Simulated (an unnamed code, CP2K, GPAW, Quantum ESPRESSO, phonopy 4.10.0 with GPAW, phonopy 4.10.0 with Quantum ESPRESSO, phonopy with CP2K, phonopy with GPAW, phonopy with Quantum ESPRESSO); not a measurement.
# RbHPbCl2 (P4/mmm): modes at Γ in several programs

Aim: the zone-centre modes of RbHPbCl2 (P4/mmm) from the forces on displaced atoms, in more than one program.

Program: Quantum ESPRESSO 7.5. Level of theory: DFT PBE, plane waves, GBRV ultrasoft pseudopotentials (first level). Results are calculated unless marked as measured.

This is a report of a sequence of runs, with most program output left out.

The structure was built from a prototype and need not be the compound's stable phase.

## 1. Set-up

It takes space group P4/mmm (No. 123, tetragonal). The conventional cell has a = 5.555 Å, b = 5.555 Å, c = 5.555 Å, α = 90.00°, β = 90.00°, γ = 90.00°. Nearest to Rb lie 8 Cl at 3.93 Å and 4 H at 3.93 Å. Pb has 4 Cl at 2.78 Å and 2 H at 2.78 Å nearest. Cl has 2 Pb at 2.78 Å and 4 H at 3.93 Å and 4 Rb at 3.93 Å nearest. Nearest to H lie 2 Pb at 2.78 Å. Farther neighbours and most contacts between anions are not listed.

## 2. A first look

A cheap run with smearing and empty bands tells whether the crystal has a gap, which sets the smearing width and the k meshes later on.

This step: DFT PBE, scalar-relativistic, plane waves, PAW; PAW set soft_1 (unnamed code).

The input, input.yaml:

```yaml
crystal:
  lattice:
    - [5.55486667, 0.0, 0.0]
    - [0.0, 5.55486667, 0.0]
    - [0.0, 0.0, 5.55486667]
  atoms:
    - { symbol: Rb, position: [0.0, 0.0, 0.0] }
    - { symbol: Pb, position: [0.5, 0.5, 0.5] }
    - { symbol: Cl, position: [0.5, 0.0, 0.5] }
    - { symbol: Cl, position: [0.0, 0.5, 0.5] }
    - { symbol: H, position: [0.5, 0.5, 0.0] }
kpoints:
  mp_grid: { grid: [4, 4, 4] }
hamiltonian:
  xc: pbe
  pseudopotentials: { kind: paw, paw: { folder: soft_1 } }
scf:
  occupations: { method: gaussian, width: 0.1 }
output:
  forces: true
  stress: true
  eigenvalues: true
```

The run is started by

```sh
dft run input.yaml --threads 4 --pin off --max-ram 9216MiB --backend cpu --events-out ev --progress --plain --runs-dir out
```

The job ended after 2.1 s (4 threads of Arm Neoverse V1, shared host; peak memory 0.46 GiB).

Worked out from the results:

| Quantity | Value |
| --- | --- |
| pressure | -0.04868 GPa |
| gap on the k-mesh | 0.9845 eV |
| volume per atom | 34.28 Å³ |

A gap of 0.98 eV opens on this mesh, so the crystal is taken as an insulator; the start stands at -0.049 GPa.

## 3. The level's own cell, Quantum ESPRESSO PBE

A level has its own equilibrium cell, which is sought here; levels that aren't relaxed below take the first one's cell. Plane waves with GBRV ultrasoft potentials: the basis doesn't move with the atoms and converges with the cutoff.

This step: DFT PBE, plane waves, GBRV ultrasoft pseudopotentials (Quantum ESPRESSO 7.5).

The input, relax.py:

```python
import os
import numpy as np
from ase.io import read, write
from ase.calculators.espresso import Espresso, EspressoProfile
from ase.constraints import FixSymmetry
from ase.optimize import BFGS
from ase.filters import FrechetCellFilter

def calculator(label):
    return Espresso(profile=EspressoProfile(command='mpirun -n 4 pw.x -nk 4', pseudo_dir=os.path.abspath('pseudo')), directory=label,
                    pseudopotentials={'Rb': 'Rb.upf', 'Pb': 'Pb.upf', 'Cl': 'Cl.upf', 'H': 'H.upf'}, kpts=(4, 4, 4),
                    input_data=dict(ecutwfc=54.0, ecutrho=324.0, occupations='smearing', smearing='gaussian', degauss=0.002, conv_thr=1e-10,
                                    mixing_beta=0.7, electron_maxstep=200, tprnfor=True, tstress=True, disk_io='none'))

atoms = read('POSCAR')
atoms.set_constraint(FixSymmetry(atoms, symprec=1e-3))
atoms.calc = calculator('relax')
opt = BFGS(FrechetCellFilter(atoms), trajectory='relax.traj')
if not opt.run(fmax=0.002, steps=80):
    raise RuntimeError('relaxation not converged')
print('cell', atoms.cell.cellpar().round(4), 'volume per atom', round(atoms.get_volume() / len(atoms), 4))
```

The input, POSCAR:

```
Rb Pb Cl H 
 1.0000000000000000
     5.5548666700000000    0.0000000000000000    0.0000000000000000
     0.0000000000000000    5.5548666700000000    0.0000000000000000
     0.0000000000000000    0.0000000000000000    5.5548666700000000
 Rb  Pb  Cl  H  
   1   1   2   1
Direct
  0.0000000000000000  0.0000000000000000  0.0000000000000000
  0.5000000000000000  0.5000000000000000  0.5000000000000000
  0.5000000000000000  0.0000000000000000  0.5000000000000000
  0.0000000000000000  0.5000000000000000  0.5000000000000000
  0.5000000000000000  0.5000000000000000  0.0000000000000000
```

The run is started by

```sh
python relax.py
```

Step by step:

```
step  energy less that of the first step (eV)  volume (Å³)
   1                                   0.0000       171.40
   2                                  -0.0152       171.37
   3                                  -0.2297       170.61
   4                                  -0.3876       169.62
   5                                  -0.4867       168.36
   6                                  -0.5232       166.69
   7                                  -0.5275       166.20
   8                                  -0.5886       152.44
   9                                  -0.5893       153.72
  10                                  -0.5893       153.61
```

```
     cell as run  before  after   change
           a (Å)   5.555  5.782   +4.1 %
           b (Å)   5.555  5.782   +4.1 %
           c (Å)   5.555  4.596  -17.3 %
volume (Å³/atom)   34.28  30.72  -10.4 %
```

The relaxed structure:

```
Rb Pb Cl H
1.0
     5.78150    0.00000    0.00000
     0.00000    5.78150    0.00000
     0.00000    0.00000    4.59570
Rb Pb Cl H
1 1 2 1
Direct
  0.00000 0.00000 0.00000
  0.50000 0.50000 0.50000
  0.50000 0.00000 0.50000
  0.00000 0.50000 0.50000
  0.50000 0.50000 0.00000
```

Worked out from the results:

```yaml
volume_per_atom: 30.72 Å³
```

The cutoff is raised for this step, since the stress converges more slowly than the forces and a low one would shrink the cell.

## 4. Displaced cells, Quantum ESPRESSO PBE (own cell)

At the zone centre all cells move alike, so single atoms of the unit cell are moved, by 0.02 Å along the few directions that symmetry leaves unlike.

The input, forces.py:

```python
import os
import numpy as np
from ase.io import read, write
from ase.calculators.espresso import Espresso, EspressoProfile
from glob import glob

def calculator(label):
    return Espresso(profile=EspressoProfile(command='mpirun -n 4 pw.x -nk 4', pseudo_dir=os.path.abspath('pseudo')), directory=label,
                    pseudopotentials={'Rb': 'Rb.upf', 'Pb': 'Pb.upf', 'Cl': 'Cl.upf', 'H': 'H.upf'}, kpts=(4, 4, 4),
                    input_data=dict(ecutwfc=40.0, ecutrho=240.0, occupations='smearing', smearing='gaussian', degauss=0.002, conv_thr=1e-10,
                                    mixing_beta=0.7, electron_maxstep=200, tprnfor=True, tstress=False, disk_io='none'))

forces = []
for name in sorted(glob('POSCAR-*')):
    atoms = read(name, format='vasp')
    atoms.calc = calculator(name.replace('POSCAR', 'disp'))
    forces.append(atoms.get_forces())
    print(name, 'energy', round(atoms.get_potential_energy(), 6), 'eV  largest force', round(float(abs(forces[-1]).max()), 5), 'eV/A', flush=True)
np.save('forces.npy', np.array(forces))
```

The input, POSCAR:

```
Rb Pb Cl H 
 1.0000000000000000
     5.7815001999999991    0.0000000000000000    0.0000000000000000
     0.0000000000000000    5.7815001999999991    0.0000000000000000
     0.0000000000000000    0.0000000000000000    4.5956953999999994
 Rb  Pb  Cl  H  
   1   1   2   1
Direct
  0.0000000000000000  0.0000000000000000  0.0000000000000000
  0.5000000000000000  0.5000000000000000  0.5000000000000000
  0.5000000000000000  0.0000000000000000  0.5000000000000000
  0.0000000000000000  0.5000000000000000  0.5000000000000000
  0.5000000000000000  0.5000000000000000  0.0000000000000000
```

The input, displace.py:

```python
import phonopy
from phonopy.interface.calculator import read_crystal_structure, write_supercells_with_displacements

cell, info = read_crystal_structure('POSCAR', interface_mode='vasp')
ph = phonopy.Phonopy(cell, supercell_matrix=[1, 1, 1], primitive_matrix='P')
ph.generate_displacements(distance=0.02)
write_supercells_with_displacements('vasp', ph.supercell, ph.supercells_with_displacements)
ph.save('phonopy_disp.yaml')
print(len(ph.supercells_with_displacements), 'displaced supercells of', len(ph.supercell), 'atoms')
```

The run is started by

```sh
python displace.py
python forces.py
```

The largest force components lie between 0.0056 and 0.056 eV/Å. The forces are taken at 40 Ry, well under the cutoff of the relaxation, so they carry a larger basis error.

## 5. From forces to phonons, Quantum ESPRESSO PBE (own cell)

Forces over shifts give the constants, symmetry fills in the rest, and the drift of the forces is removed so that the acoustic modes vanish at Γ.

The input, phonons.py:

```python
import numpy as np
import phonopy

ph = phonopy.load('phonopy_disp.yaml', produce_fc=False, is_nac=False)
f = np.load('forces.npy')
ph.forces = f - f.mean(axis=1, keepdims=True)
ph.produce_force_constants()
ph.symmetrize_force_constants()
ph.run_qpoints([[0, 0, 0]])
print('THz', np.round(ph.qpoints.frequencies[0], 3))
ph.set_irreps([0, 0, 0], degeneracy_tolerance=0.05)
ph.show_irreps()
```

The run is started by

```sh
python phonons.py
```

Numbers from this step:

```yaml
highest_optical_zone_centre_mode_no_lo_to_term: 126.7 cm⁻¹
lowest_optical_zone_centre_mode: -1099 cm⁻¹
```

No LO-TO term; unit eigenvectors of the mass-weighted matrix. Modes at Γ, with each element's share of the kinetic energy (negative means imaginary):

```
mode  frequency (cm⁻¹)  Rb %  Pb %  Cl %  H %
   1           -1099.0     0     0     0  100
   2            -550.5     0     0     1   99
   3            -550.5     0     0     1   99
   4               0.0    23    57    19    0
   5               0.0    23    57    19    0
   6               0.0    23    57    19    0
   7              22.3    58     4    39    0
   8              22.3    58     4    39    0
   9              36.3    77    18     5    0
  10              40.4     0     0   100    0
  11              46.6    19    25    56    0
  12              46.6    19    25    56    0
  13              56.1     0    24    76    0
  14             126.7     0    14    85    1
  15             126.7     0    14    85    1
```

Displacements in mode 1 (-1099.0 cm⁻¹), the largest set to 1:
```
Rb1 0.00 0.00 0.00
Pb2 0.00 0.00 0.00
Cl3 0.00 0.00 0.00
Cl4 0.00 0.00 0.00
H5  0.00 0.00 1.00
```

Displacements in mode 14 (126.7 cm⁻¹), the largest set to 1:
```
Rb1  0.00  0.01  0.00
Pb2  0.00 -0.17  0.00
Cl3  0.00  1.00  0.00
Cl4  0.00 -0.05  0.00
H5   0.00  0.52  0.00
```

The lowest optical mode at Γ is imaginary, 1099i cm⁻¹.

## 6. The level's own cell, GPAW PBE

A level has its own equilibrium cell, which is sought here; levels that aren't relaxed below take the first one's cell. Plane waves don't move with the atoms and converge with the cutoff; the PAW setups add fixed atomic parts.

This step: DFT PBE, scalar-relativistic, plane waves, GPAW PAW setups (GPAW 26.7.0).

The input, relax.py:

```python
import os
import numpy as np
from ase.io import read, write
from gpaw import GPAW, PW, FermiDirac
from ase.constraints import FixSymmetry
from ase.optimize import BFGS
from ase.filters import FrechetCellFilter

def calculator(label):
    return GPAW(mode=PW(850), xc='PBE', kpts={'size': (4, 4, 6), 'gamma': True}, occupations=FermiDirac(0.01),
                convergence={'forces': 1e-4, 'density': 1e-7}, maxiter=200, txt=label + '.txt')

atoms = read('POSCAR')
atoms.set_constraint(FixSymmetry(atoms, symprec=1e-3))
atoms.calc = calculator('relax')
opt = BFGS(FrechetCellFilter(atoms), trajectory='relax.traj')
if not opt.run(fmax=0.002, steps=80):
    raise RuntimeError('relaxation not converged')
print('cell', atoms.cell.cellpar().round(4), 'volume per atom', round(atoms.get_volume() / len(atoms), 4))
```

POSCAR is that of step 4.

The run is started by

```sh
mpirun -n 4 gpaw python relax.py
```

Relaxation path:

```
step  energy less that of the first step (eV)  volume (Å³)
   1                                   0.0000       153.61
   2                                  -0.0001       153.58
   3                                  -0.0023       152.22
   4                                  -0.0023       152.26
   5                                  -0.0023       152.27
   6                                  -0.0023       152.35
   7                                  -0.0023       152.38
```

```
conventional cell, symmetrised  before  after  change
                         a (Å)   5.782  5.789  +0.1 %
                         b (Å)   5.782  5.789  +0.1 %
                         c (Å)   4.596  4.547  -1.1 %
              volume (Å³/atom)   30.72  30.48  -0.8 %
```

Final coordinates:

```xyz
5
Lattice="5.7887 0.0000 0.0000 0.0000 5.7887 0.0000 0.0000 0.0000 4.5474" Properties=species:S:1:pos:R:3 pbc="T T T"
Rb    0.0000    0.0000    0.0000
Pb    2.8943    2.8943    2.2737
Cl    2.8943    0.0000    2.2737
Cl    0.0000    2.8943    2.2737
H     2.8943    2.8943    0.0000
```

Numbers from this step:

* volume per atom: 30.48 Å³

Its volume is 0.8 % below that of the first level. The cutoff is raised for this step, since the stress converges more slowly than the forces and a low one would shrink the cell.

## 7. Forces on displaced atoms, GPAW PBE (own cell)

The input, forces.py:

```python
import os
import numpy as np
from ase.io import read, write
from gpaw import GPAW, PW, FermiDirac
from glob import glob
from ase.parallel import parprint, world

def calculator(label):
    return GPAW(mode=PW(650), xc='PBE', kpts={'size': (4, 4, 6), 'gamma': True}, occupations=FermiDirac(0.01),
                convergence={'forces': 1e-4, 'density': 1e-7}, maxiter=200, txt=label + '.txt')

forces = []
for name in sorted(glob('POSCAR-*')):
    atoms = read(name, format='vasp')
    atoms.calc = calculator(name.replace('POSCAR', 'disp'))
    forces.append(atoms.get_forces())
    parprint(name, 'energy', round(atoms.get_potential_energy(), 6), 'eV  largest force', round(float(abs(forces[-1]).max()), 5), 'eV/A', flush=True)
if world.rank == 0:
    np.save('forces.npy', np.array(forces))
```

The input, POSCAR:

```
Rb Pb Cl H 
 1.0000000000000000
     5.7886680999999998    0.0000000000000000    0.0000000000000000
     0.0000000000000000    5.7886680999999998    0.0000000000000000
     0.0000000000000000    0.0000000000000000    4.5474270999999993
 Rb  Pb  Cl  H  
   1   1   2   1
Direct
  0.0000000000000000  0.0000000000000000  0.0000000000000000
  0.5000000000000000  0.5000000000000000  0.5000000000000000
  0.5000000000000000  0.0000000000000000  0.5000000000000000
  0.0000000000000000  0.5000000000000000  0.5000000000000000
  0.5000000000000000  0.5000000000000000  0.0000000000000000
```

displace.py is that of step 4.

The run is started by

```sh
python displace.py
mpirun -n 4 gpaw python forces.py
```

Numbers from this step:

| Property | Result |
| --- | --- |
| net force left over, by displaced cell | 0, 0, 1.00e-5, 0 eV/Å |

The largest force components lie between 0.0056 and 0.043 eV/Å. The forces are taken at 650 eV, well under the cutoff of the relaxation, so they carry a larger basis error.

## 8. From forces to phonons, GPAW PBE (own cell)

phonons.py is that of step 5.

The run is started by

```sh
python phonons.py
```

Numbers from this step:

```
highest optical zone-centre mode (no LO-TO term) : 125.2 cm⁻¹
lowest optical zone-centre mode                  : -973.4 cm⁻¹
```

No LO-TO term; unit eigenvectors of the mass-weighted matrix. Modes at Γ, with each element's share of the kinetic energy (negative means imaginary):

```
mode  frequency (cm⁻¹)  Rb %  Pb %  Cl %  H %
   1            -973.4     0     0     0  100
   2            -521.1     0     0     1   99
   3            -521.1     0     0     1   99
   4               0.0    23    57    19    0
   5               0.0    23    57    19    0
   6               0.0    23    57    19    0
   7              28.1    63     5    31    0
   8              28.1    63     5    31    0
   9              37.5    76    22     2    0
  10              42.4     0     0   100    0
  11              47.4    13    24    63    0
  12              47.4    13    24    63    0
  13              57.7     1    21    78    0
  14             125.2     0    14    85    1
  15             125.2     0    14    85    1
```

The highest optical mode goes from 126.7 cm⁻¹ in the first level to 125.2 cm⁻¹, in a cell 0.8 % smaller.

## 9. Side by side: Quantum ESPRESSO PBE GBRV ultrasoft 40 (own cell) and GPAW PBE 650 (own cell)

Modes are matched by rank at each shared wavevector, so modes of unlike symmetry can be paired where their order differs.

Numbers from this step:

```
root-mean-square difference : 38.28 cm⁻¹
largest difference          : 125.6 cm⁻¹
```

Mode numbers are those of the first run; the acoustic modes at Γ are left out. Frequencies side by side, by row:

```
q (reciprocal lattice)  mode  Quantum ESPRESSO PBE GBRV ultrasoft 40 (own cell) (cm⁻¹)  GPAW PBE 650 (own cell) (cm⁻¹)
                 0 0 0     1                                                     -1099                          -973.4
                 0 0 0     2                                                    -550.5                          -521.1
                 0 0 0     3                                                    -550.5                          -521.1
                 0 0 0     7                                                     22.29                           28.07
                 0 0 0     8                                                     22.29                           28.07
                 0 0 0     9                                                     36.33                           37.45
                 0 0 0    10                                                      40.4                           42.38
                 0 0 0    11                                                     46.59                           47.36
                 0 0 0    12                                                     46.59                           47.36
                 0 0 0    13                                                     56.08                           57.74
                 0 0 0    14                                                     126.7                           125.2
                 0 0 0    15                                                     126.7                           125.2
```

The largest difference on the solved modes is 125.6 cm⁻¹, 11 % of the first level's largest frequency in size, between 1099i and 973i cm⁻¹ as paired by rank.

(Part 1 of 2 ends here.)

[Host names and launcher messages were left out of these logs when they were recorded.]

[Logs are printed without paths, hosts, clocks, repeated set-up lines and the standing remarks that a program may print on its own settings, such as how far it seeks lower states.]

[Hosts, paths, dates, database ids (printed as entryN), source tags and the programs' standing remarks are cut or masked in the printed files.]
